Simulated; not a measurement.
# 2H-MoSSe bilayer (2H stacking) in a perpendicular field

Aim: how the 2H-MoSSe bilayer (2H stacking) screens a field along its normal, and what the field does to its bands. A positive field points along +c.

Program: an electronic-structure code. Level of theory: plane-wave DFT, PBE-D3(BJ), built-in PAW, in the first sound run; inputs show where later runs differ. Results are calculated unless marked as measured.

### Step 1. The starting structure

The cell holds 6 atoms: 2 Se, 2 Mo and 2 S. Its edges and angles: a = 3.250 Å, b = 3.250 Å, c = 27.836 Å, α = 90.0°, β = 90.0°, γ = 120.0°. Regions: layer 1: 2H-MoSSe, 3 atoms (1 Se, 1 Mo and 1 S); layer 2: 2H-MoSSe, 3 atoms (1 Se, 1 Mo and 1 S). Vacuum lies along c.

### Step 2. Relaxing the slab

The starting cell is a guess, so the in-plane lattice and the atoms are relaxed first, with the slab cut off from its images along the normal. The program lengthens the vector along the normal by itself, so c and the volume that it reports differ from the typed ones.

input.yaml reads:

```yaml
crystal:
  lattice:
    - [3.25, 0.0, 0.0]
    - [-1.625, 2.8145825623, 0.0]
    - [0.0, 0.0, 27.8361427565]
  atoms:
    - { symbol: Se, position: [0.3333333333, 0.6666666667, 0.3233206583] }
    - { symbol: Mo, position: [0.0, 0.0, 0.3882874707] }
    - { symbol: S, position: [0.3333333333, 0.6666666667, 0.4452151107] }
    - { symbol: Se, position: [0.0, 0.0, 0.5547848893] }
    - { symbol: Mo, position: [0.3333333333, 0.6666666667, 0.6197517018] }
    - { symbol: S, position: [0.0, 0.0, 0.6766793417] }
  periodic: [true, true, false]
kpoints:
  mp_grid: { grid: [12, 12, 1] }
hamiltonian:
  xc: pbe
  dispersion: d3bj
scf:
  occupations: { method: fermi_dirac, width: 0.05 }
  convergence: { dr2_threshold: 1.0e-09 }
relax:
  f_tol: 0.004
  max_steps: 90
  cell: {}
output:
  write_potential: true
  write_density: true
  volumetric_format: npy
```

Run with:

```bash
$ dft run input.yaml --threads 4 --pin off --max-ram 6144MiB --backend cpu --events-out ev --progress --plain --runs-dir out
```

Numbers of over 12 decimals in the logs are rounded to 6 here.

Log:

```text
Warning: crystal.periodic: the lattice vector that does not repeat stood 0.000° off the slab's normal, 27.836 Å along it as the deck builds it. The run solves the slab on a vector along the normal, 43.472 Å long, with every atom where it was (on the deck's vector they left 18.00 Å outside them, and the widest stretch free of ions among them is 3.05 Å). A fractional position that the run reports is one of the run's ce [...]
Warning: relax.cell: scf.convergence.dr2_threshold = 1e-9 eV is looser than the 1.52488397385e-10 eV advised for a relaxation that steers and ends on the stress (1e-10 eV for each atom of the cell: 6, times the square of relax.cell.stress_2d_tol = 0.05 N/m over 19.8 Å (the atoms' height at the walk's start and 5 Å past either face), 2.521e-2 GPa, over a crystal's default 0.05). What an SCF threshold leaves in a stress goes as its square root, and in the free energy as the threshold itself, and one threshold admits the most on a small cell: [figures from the program's tests cut] Set scf.convergence.dr2_threshold to 1.52488397385e-10 eV or tighter. [rest of the remark cut]
crystal.periodic: the lattice vector that does not repeat stood 0.000° off the slab's normal, 27.836 Å along it as the deck builds it. The run solves the slab on a vector along the normal, 43.472 Å long, with every atom where it was (on the deck's vector they left 18.00 Å outside them, and the widest stretch free of ions among them is 3.05 Å). A fractional position that the run reports is one of the run's cell, which [...]
Engine: dft, aarch64-unknown-linux-gnu
Pseudopotentials: kind: paw
Pseudopotential: Se, paw, valence charge 16, recommended cutoff 420 eV (normal), Se.paw
Pseudopotential: Mo, paw, valence charge 14, recommended cutoff 420 eV (normal), Mo.paw
Pseudopotential: S, paw, valence charge 6, recommended cutoff 420 eV (normal), S.paw
Functional definition: PBE
  parameter kappa = 0.804
  parameter beta = 0.066725
  exchange = pbe_x(kappa = kappa, mu = beta*pi^2/3)
  correlation = pbe_c(beta = beta)
Crystal: 6 atoms, lattice volume = 397.658 Å³
Basis set: ecut = 420 eV, 7933 PW (Γ), exchange–correlation on 48×48×600 points (8 copies of the dense FFT grid, shifted against one another)
Bands: 44, of which v1, the nominal top of the filled ones, is band 36 counted from 1 (35 counted from 0)
Symmetry: 6 space group operations
Space group: P3m1 (ITA 156), of the structure as read, at distance tolerance 7.4e-5 Å
k-points: 19 of 144 (time reversal used)
Non-local potential: Se, projectors of the file, l = 0: 2, l = 1: 2, l = 2: 3, l = 3: 1
Non-local potential: Mo, projectors of the file, l = 0: 3, l = 1: 2, l = 2: 2, l = 3: 1
Non-local potential: S, projectors of the file, l = 0: 2, l = 1: 2, l = 2: 2
PAW form: soft (Blöchl's): semilocal exchange-correlation on the pseudo side does not see the compensation charge
PAW one-centre angular grid: Se, 590 points (default); XC on 64 Gauss nodes
PAW one-centre angular grid: Mo, 590 points (default); XC on 64 Gauss nodes
PAW one-centre angular grid: S, 110 points (default); XC on 64 Gauss nodes
Initial density: superposition of atomic densities (neutral atoms: chi_scale 0, normalization atom), corrected by the library's trained network
Initial wavefunctions: pseudopotential atomic-orbital guess
Functional: x = pbe(κ = 0.804, μ = 0.219515), c = pbe(β = 0.066725)
SCF iter   1: F=—  HF=-22660.999133 eV  |F-HF|=—  |Δ(HF+E_count)|=         —  Δρ=3.77e-3  dr2=3.00e-1  ethr=1.77e-3  ⟨swp⟩=15.1  Hψ=5132  notcnv=0
preconditioner: auto → Resta (q_TF=auto, 2.052 Å⁻¹)  ε∞=3.2  [insulator: Δε(μ)=0.872 eV  Ē_g=7.557 eV  σ=0.050 eV  W_gap=1.00  n_scr=28 (ndim 8)  ℏωp=11.2 eV  f_vac=0.692  D(μ)=0.00/eV (n_scr^D=0)  ε∞_Penn≈3.2  vacuum switching on, ρ_ref=4.1e-3 e/Å³]
SCF iter   2: F=—  HF=-22661.025638 eV  |F-HF|=—  |Δ(HF+E_count)|=   2.65e-2  Δρ=4.09e-3  dr2=5.87e-1  ethr=4.17e-4  ⟨swp⟩=4.2  Hψ=1683  notcnv=0  defer=32
SCF iter   3: F=—  HF=-22660.984158 eV  |F-HF|=—  |Δ(HF+E_count)|=   4.15e-2  Δρ=1.65e-3  dr2=2.20e-2  ethr=4.17e-4  ⟨swp⟩=2.7  Hψ=1247  notcnv=0  defer=27
SCF iter   4: F=—  HF=-22660.987372 eV  |F-HF|=—  |Δ(HF+E_count)|=   3.21e-3  Δρ=6.51e-4  dr2=8.29e-3  ethr=3.05e-5  ⟨swp⟩=3.5  Hψ=1826  notcnv=0  defer=23
SCF iter   5: F=—  HF=-22660.986713 eV  |F-HF|=—  |Δ(HF+E_count)|=   6.59e-4  Δρ=2.14e-4  dr2=6.76e-4  ethr=1.15e-5  ⟨swp⟩=2.6  Hψ=1093  notcnv=0  defer=23
SCF iter   6: F=—  HF=-22660.986688 eV  |F-HF|=—  |Δ(HF+E_count)|=   2.56e-5  Δρ=1.31e-4  dr2=1.22e-4  ethr=9.38e-7  ⟨swp⟩=3.5  Hψ=1542  notcnv=0  defer=23
SCF iter   7: F=—  HF=-22660.986705 eV  |F-HF|=—  |Δ(HF+E_count)|=   1.70e-5  Δρ=9.97e-5  dr2=1.74e-4  ethr=1.70e-7  ⟨swp⟩=3.1  Hψ=1651  notcnv=0  defer=23
SCF iter   8: F=—  HF=-22660.986693 eV  |F-HF|=—  |Δ(HF+E_count)|=   1.17e-5  Δρ=4.20e-5  dr2=3.11e-5  ethr=1.70e-7  ⟨swp⟩=2.0  Hψ=1047  notcnv=0  defer=23
SCF iter   9: F=—  HF=-22660.986675 eV  |F-HF|=—  |Δ(HF+E_count)|=   1.82e-5  Δρ=1.56e-5  dr2=3.41e-6  ethr=4.32e-8  ⟨swp⟩=2.3  Hψ=1137  notcnv=0  defer=23
SCF iter  10: F=—  HF=-22660.986450 eV  |F-HF|=—  |Δ(HF+E_count)|=   2.24e-4  Δρ=5.37e-6  dr2=3.85e-7  ethr=4.74e-9  ⟨swp⟩=3.2  Hψ=1406  notcnv=0  defer=23
SCF iter  11: F=—  HF=-22660.986450 eV  |F-HF|=—  |Δ(HF+E_count)|=   2.09e-9  Δρ=1.71e-6  dr2=1.33e-8  ethr=5.34e-10  ⟨swp⟩=3.3  Hψ=1399  notcnv=0  defer=23
SCF iter  12: F=—  HF=-22660.986450 eV  |F-HF|=—  |Δ(HF+E_count)|=   1.14e-8  Δρ=7.07e-7  dr2=5.68e-9  ethr=1.85e-11  ⟨swp⟩=3.4  Hψ=1846  notcnv=0  defer=23
SCF iter  13: F=-22660.986450 eV  HF=-22660.986450 eV  |F-HF|=5.42e-10  |Δ(HF+E_count)|=   1.72e-9  Δρ=2.57e-7  dr2=5.61e-10  ethr=1.39e-12  ⟨swp⟩=10.7  Hψ=7166  notcnv=0
SCF 1 converged in 13 iterations: F = -22660.986450 eV  dr2 = 5.61e-10
  greatest PAW one-centre occupation: 1.000 electrons in one spin orbital (limit 2), on the Se atom at site 3 (counted from 0), in its partial waves of l = 2
relax step   1: F+E_penalty+E_count = -22660.98645030 eV  Δ(F+E_penalty+E_count) = +0.000e0 eV  max|allowed force component| = 1.547e0 eV/Å  Δτ_max = 0.0000 Å  P = -8.341 N/m  Ω = 397.658 Å³  fix = [c, alpha, beta]  reactions: c +0.000 N/m  (13 SCF iters, accepted)
Crystal: 6 atoms, lattice volume = 392.027 Å³
Basis set: ecut = 420 eV, 7789 PW (Γ), exchange–correlation on 48×48×600 points (8 copies of the dense FFT grid, shifted against one another)
Initial density: handed on by an earlier stage of this run
Initial wavefunctions: those handed on with the density
iter 1 solved again at ethr=4.10e-4 eV; its pass at ethr=3.10e-3 eV (dr2=2.95e-1 eV) is discarded
[...]
SCF iter   7: F=—  HF=-22661.250147 eV  |F-HF|=—  |Δ(HF+E_count)|=   1.44e-5  Δρ=4.93e-5  dr2=7.38e-5  ethr=1.95e-7  ⟨swp⟩=2.9  Hψ=1329  notcnv=0  defer=26
SCF iter   8: F=—  HF=-22661.250055 eV  |F-HF|=—  |Δ(HF+E_count)|=   9.21e-5  Δρ=2.14e-5  dr2=3.56e-6  ethr=1.02e-7  ⟨swp⟩=2.9  Hψ=1265  notcnv=0  defer=26
SCF iter   9: F=—  HF=-22661.249834 eV  |F-HF|=—  |Δ(HF+E_count)|=   2.21e-4  Δρ=1.02e-5  dr2=9.07e-7  ethr=4.95e-9  ⟨swp⟩=3.4  Hψ=1498  notcnv=0  defer=26
SCF iter  10: F=—  HF=-22661.249835 eV  |F-HF|=—  |Δ(HF+E_count)|=   2.15e-7  Δρ=8.39e-6  dr2=7.68e-7  ethr=1.26e-9  ⟨swp⟩=3.2  Hψ=1524  notcnv=0  defer=26
SCF iter  11: F=—  HF=-22661.249835 eV  |F-HF|=—  |Δ(HF+E_count)|=   2.91e-8  Δρ=2.07e-6  dr2=2.02e-8  ethr=1.07e-9  ⟨swp⟩=2.7  Hψ=1079  notcnv=0  defer=26
SCF iter  12: F=—  HF=-22661.249835 eV  |F-HF|=—  |Δ(HF+E_count)|=   2.88e-8  Δρ=1.00e-6  dr2=1.00e-8  ethr=2.81e-11  ⟨swp⟩=4.0  Hψ=1948  notcnv=0  defer=26
SCF iter  13: F=—  HF=-22661.249835 eV  |F-HF|=—  |Δ(HF+E_count)|=   6.96e-9  Δρ=3.99e-7  dr2=2.37e-9  ethr=1.39e-11  ⟨swp⟩=2.5  Hψ=1125  notcnv=0  defer=26
SCF iter  14: F=-22661.249835 eV  HF=-22661.249835 eV  |F-HF|=1.21e-9  |Δ(HF+E_count)|=   1.39e-9  Δρ=1.53e-7  dr2=7.06e-11  ethr=1.39e-12  ⟨swp⟩=12.0  Hψ=5983  notcnv=0
SCF 3 converged in 14 iterations: F = -22661.249835 eV  dr2 = 7.06e-11
relax step   3: F+E_penalty+E_count = -22661.24983469 eV  Δ(F+E_penalty+E_count) = -2.634e-1 eV  max|allowed force component| = 3.189e-1 eV/Å  Δτ_max = 0.0944 Å  P = -1.308 N/m  Ω = 389.292 Å³  energy of the carried Pulay correction = +2.765e-4 eV  fix = [c, alpha, beta]  reactions: c -0.000 N/m  (14 SCF iters, accepted)
[...]
relax step   4: F+E_penalty+E_count = -22661.26500939 eV  Δ(F+E_penalty+E_count) = -1.517e-2 eV  max|allowed force component| = 4.626e-2 eV/Å  Δτ_max = 0.0964 Å  P = +0.083 N/m  Ω = 389.091 Å³  energy of the carried Pulay correction = +2.832e-4 eV  fix = [c, alpha, beta]  reactions: c +0.000 N/m  (14 SCF iters, accepted)
[...]
relax step   5: F+E_penalty+E_count = -22661.26524077 eV  Δ(F+E_penalty+E_count) = -2.314e-4 eV  max|allowed force component| = 1.241e-2 eV/Å  Δτ_max = 0.0089 Å  P = +0.013 N/m  Ω = 389.048 Å³  energy of the carried Pulay correction = +2.846e-4 eV  fix = [c, alpha, beta]  reactions: c +0.000 N/m  (11 SCF iters, accepted)
[...]
relax step   6: F+E_penalty+E_count = -22661.26525219 eV  Δ(F+E_penalty+E_count) = -1.142e-5 eV  max|allowed force component| = 2.704e-3 eV/Å  Δτ_max = 0.0022 Å  P = -0.012 N/m  Ω = 389.020 Å³  energy of the carried Pulay correction = +2.856e-4 eV  fix = [c, alpha, beta]  reactions: c -0.000 N/m  (8 SCF iters, accepted)
Initial wavefunctions: pseudopotential atomic-orbital guess (no wavefunctions were taken with the density)
iter 1 solved again at ethr=1.65e-7 eV; its pass at ethr=3.10e-3 eV (dr2=1.19e-4 eV) is discarded
SCF iter   1: F=—  HF=-22661.265111 eV  |F-HF|=—  |Δ(HF+E_count)|=         —  Δρ=1.61e-5  dr2=1.50e-7  ethr=1.65e-7  ⟨swp⟩=6.6  Hψ=9499  notcnv=0
preconditioner: auto → Resta (q_TF=auto, 2.060 Å⁻¹)  ε∞=3.0  [insulator: Δε(μ)=0.870 eV  Ē_g=7.962 eV  σ=0.050 eV  W_gap=1.00  n_scr=28 (ndim 8)  ℏωp=11.3 eV  f_vac=0.701  D(μ)=0.00/eV (n_scr^D=0)  ε∞_Penn≈3.0  vacuum switching on, ρ_ref=4.6e-3 e/Å³]
SCF iter   2: F=—  HF=-22661.264941 eV  |F-HF|=—  |Δ(HF+E_count)|=   1.70e-4  Δρ=8.09e-6  dr2=3.83e-8  ethr=2.09e-10  ⟨swp⟩=4.6  Hψ=2404  notcnv=0
SCF iter   3: F=—  HF=-22661.264941 eV  |F-HF|=—  |Δ(HF+E_count)|=   3.31e-8  Δρ=2.13e-6  dr2=1.81e-8  ethr=5.32e-11  ⟨swp⟩=2.9  Hψ=1707  notcnv=0
SCF iter   4: F=—  HF=-22661.264941 eV  |F-HF|=—  |Δ(HF+E_count)|=  4.69e-10  Δρ=1.00e-6  dr2=7.45e-9  ethr=2.51e-11  ⟨swp⟩=3.0  Hψ=1432  notcnv=0
SCF iter   5: F=-22661.264941 eV  HF=-22661.264941 eV  |F-HF|=8.00e-11  |Δ(HF+E_count)|=  5.20e-10  Δρ=3.11e-7  dr2=4.71e-10  ethr=1.39e-12  ⟨swp⟩=15.1  Hψ=7800  notcnv=0
SCF 7 converged in 5 iterations: F = -22661.264941 eV  dr2 = 4.71e-10
relax step   7: F+E_penalty+E_count = -22661.26494095 eV  Δ(F+E_penalty+E_count) = +3.112e-4 eV  max|allowed force component| = 2.665e-3 eV/Å  Δτ_max = 0.0000 Å  P = -0.009 N/m  Ω = 389.020 Å³  fix = [c, alpha, beta]  reactions: c -0.000 N/m  stress off target by 9.49e-3 N/m on what of the cell is left free  SCF on the basis re-selected at this cell (its energy is not comparable with the rows above)  (5 SCF iters)
basis re-selected at this cell: Δ(F+E_penalty+E_count) = +3.112e-4 eV, ΔP = +0.003 N/m vs the last step (what re-selecting the basis moved, of the pressure what is left beyond the Pulay correction that the steps carried, after the strain that the cell walked since its last selection, with what the two solves' SCF thresholds leave and, on support functions, any second-order correction that the steps lacked; it is no m [...]
SCF converged after 5 iterations
Free energy (F): -22661.264941 eV
Harris-Foulkes:  -22661.264941 eV  (|F-HF|=8.00e-11)
Internal energy: -22661.264931 eV  (E = F + TS)
E sigma→0 (E₀):  -22661.264936 eV
Entropy (-TS):   -0.000010 eV (-0.002 meV/atom)
Fermi energy:    -4.749939 eV
--- Per-component energies (eV) ---
  E_band       = -2194.030704
  E_kinetic    = 1336.623488
  E_local      = -374606.975241  (includes V_loc(G=0)·N_el)
  E_nonlocal   = -848.866663
  E_hartree    = 186308.588371
  E_xc         = -771.849747
  E_vxc        = -832.334930  (∫ρ·V_xc dr)
  E_paw        = -11425.583534  (= ΣΔE_a)
  E_vpaw       = 140.348850  (= ΣTr[D̂ρ^β])
  E_aug_tail   = -0.001109  (compensation charges beyond the density's cutoff)
  E_ewald      = 177349.160995
  E_disp       = -2.361490  (pairwise vdW)
  E_smearing   = -0.000010  (= −TS)
  E_closure    = 0.000000  (closes the sum)
  Σ components = -22661.264941   (vs F -22661.264941, Δ=0.00e0)
--- Forces (eV/Å), atoms counted from 1 ---
  atom   1  Se     0.00000000    -0.00000000     0.00254298
  atom   2  Mo    -0.00000000    -0.00000000    -0.00142568
  atom   3  S      0.00000000    -0.00000000    -0.00159412
  atom   4  Se     0.00000000     0.00000000     0.00266477
  atom   5  Mo     0.00000000     0.00000000    -0.00037336
  atom   6  S     -0.00000000     0.00000000    -0.00181726
  max |Σ_I F_I| component: 2.66e-6 eV/Å
--- 2D stress c σ (N/m, compression-positive) ---
       -0.009488       0.000000      -0.000000
        0.000000      -0.009488       0.000000
       -0.000000       0.000000      -0.000000
  P = ½ c Tr σ = -0.0095 N/m
--- Band table (eV; the first three rows and the last of 19) ---
  k-point 0: bands = [... 32 lower, -6.4415, -6.4415, -5.7624, -5.1389, -3.0799, -3.0799, -2.7218, -2.7218, ... 4 higher]
  k-point 1: bands = [... 32 lower, -6.5807, -6.4630, -5.7308, -5.2621, -3.2332, -3.0853, -3.0108, -2.7710, ... 4 higher]
  k-point 2: bands = [... 32 lower, -6.8146, -6.5516, -5.9864, -5.5848, -3.7707, -3.3217, -3.2519, -2.8892, ... 4 higher]
  k-point 18: bands = [... 32 lower, -7.9262, -7.4345, -5.9531, -5.3109, -4.2635, -3.6195, -3.2697, -2.5710, ... 4 higher]
  the weakly bound empty levels are not read free of the cell's end (no_gap_told)
--- Relaxed structure (6 steps of the walk, 5 accepted, 1 SCFs on fresh bases) ---
  F+E_penalty+E_count = -22661.26494095 eV   max|allowed force component| = 2.665e-3 eV/Å   (the final SCF, on the basis selected at the relaxed cell)
  cell:  # Å, volume = 389.0203 Å³
    - [3.214509, 0.0, 0]
    - [-1.607254, 2.783846, 0]
    - [0, 0, 43.472286]
  atoms:
    - { symbol: Se, position: [0.333333, 0.666667, 0.211572] }
    - { symbol: Mo, position: [-3.700743415201777e-17, -7.401486831049789e-17, 0.250896] }
    - { symbol: S, position: [0.333333, 0.666667, 0.286154] }
    - { symbol: Se, position: [-3.700743415201777e-17, -7.401486831049789e-17, 0.354525] }
    - { symbol: Mo, position: [0.333333, 0.666667, 0.393836] }
    - { symbol: S, position: [-3.700743415201777e-17, -7.401486831049789e-17, 0.429123] }
```

Run time: 77 s. Hardware: 4 threads of Arm Neoverse V1, shared host; peak memory 0.87 GiB.

Step by step:

```csv
step,energy less that of the first step (eV),largest force component (eV/Å),volume (Å³)
1,0.0000,1.5474,397.66
2,0.0185,2.2811,392.03
3,-0.2634,0.3189,389.29
4,-0.2786,0.0463,389.09
5,-0.2788,0.0124,389.05
6,-0.2788,0.0027,389.02
7*,-0.2785,0.0027,389.02
```

Relaxation steps marked * repeat the geometry before them on a plane-wave basis chosen anew for their cell, so energy and pressure can jump there. Relaxation step 2 was tried and not accepted.

Forces are held to the 6 operations that the run works with; a distortion that breaks them can't arise in this run.

```csv
cell as run,before,after,change
a (Å),3.250,3.215,-1.1 %
b (Å),3.250,3.215,-1.1 %
```

The atoms that moved most (Å, along periodic axes as changes of fractional coordinates times the final cell, across vacuum about the mean position):

```csv
atom,dx,dy,dz,length
Se1,0.000,0.000,0.198,0.198
S6,0.000,0.000,-0.181,0.181
Mo5,0.000,0.000,-0.131,0.131
Mo2,0.000,0.000,0.099,0.099
S3,0.000,0.000,0.047,0.047
Se4,0.000,0.000,-0.031,0.031
```

Final coordinates:

```xyz
6
Lattice="3.2145 0.0000 0.0000 -1.6073 2.7838 0.0000 0.0000 0.0000 43.4723" Properties=species:S:1:pos:R:3
Se    0.0000    1.8559    9.1975
Mo    0.0000    0.0000   10.9070
S     0.0000    1.8559   12.4398
Se    0.0000    0.0000   15.4120
Mo    0.0000    1.8559   17.1210
S     0.0000    0.0000   18.6549
```

The lattice constant a goes from 3.250 to 3.215 Å.

(Part 1 of 4 ends here.)

[Logs are printed without paths, hosts, clocks, repeated set-up lines and the standing remarks that a program may print on its own settings, such as how far it seeks lower states.]

[Hosts, paths, dates, database ids (printed as entryN), source tags and the programs' standing remarks are cut or masked in the printed files.]

[Maps of the electrostatic potential energy from the program leave out the sawtooth potential of an applied field or a dipole correction, so their vacuum need not be flat; planar profiles and work functions include it.]
